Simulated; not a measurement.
Records of electronic-structure calculations. Some values are withheld and marked by numbers in brackets.

### The 2H-WS2 bilayer (2H stacking) between two gates

The cell holds 6 atoms: 4 S and 2 W. Cell: a = 3.157 Å, b = 3.157 Å, c = 49.234 Å, α = 90.0°, β = 90.0°, γ = 120.0°. Regions: layer 1: 2H-WS2, 3 atoms (2 S and 1 W); layer 2: 2H-WS2, 3 atoms (2 S and 1 W). Vacuum lies along c.

```xyz
6
Lattice="3.1568 0.0000 0.0000 -1.5784 2.7339 0.0000 0.0000 0.0000 49.2344" Properties=species:S:1:pos:R:3
S     0.0000    1.8226   20.0000
W     0.0000    0.0000   21.5765
S     0.0000    1.8226   23.1511
S     0.0000    0.0000   26.0832
W     0.0000    1.8226   27.6578
S     0.0000    0.0000   29.2344
```

```
method                                      : plane-wave DFT, PBE-D3(BJ), built-in PAW (and 1 further level or step)
program                                     : unnamed code
settings of one run                         : cutoff 420 eV, 54×54×1 k-mesh, Fermi-Dirac occupations, smearing width 0.02585 eV, 2 layers, stack 2H-WS2 bilayer (2H stacking), gates two, alike, added electrons 0, PAW set soft 2, distance from the layer to a gate 5 Å
cost                                        : 12 runs, 37 min in all on 4 threads of Arm Neoverse V1, shared host (the runs of this entry)
notes                                       : The program’s warnings: xc potential rough in thin density. Spin-orbit coupling is left out, which matters for the bands of elements this heavy.
gap with uncharged gates                    : 1.35 eV
gate voltage at 10×10¹³ holes per cm²       : [1]
gate voltage at 10×10¹³ electrons per cm²   : +4.29 V
total capacitance near 8×10¹³ holes per cm² : 4.02 µF/cm²
```

**Question.** What are the withheld values?

[1] gate voltage at 10×10¹³ holes per cm² (2H-WS2 bilayer, 2H (AA')): -4.62 V. Putting 10×10¹³ holes per cm² on the layer takes -4.62 V on the gates; how far the Fermi level moves against the bands is taken for single layers without spin and with an even electron count alone.

[Logs are printed without paths, hosts, clocks, repeated set-up lines and the standing remarks that a program may print on its own settings, such as how far it seeks lower states.]

[Hosts, paths, dates, database ids (printed as entryN), source tags and the programs' standing remarks are cut or masked in the printed files.]

[Maps of the electrostatic potential energy from the program leave out the sawtooth potential of an applied field or a dipole correction, so their vacuum need not be flat; planar profiles and work functions include it.]
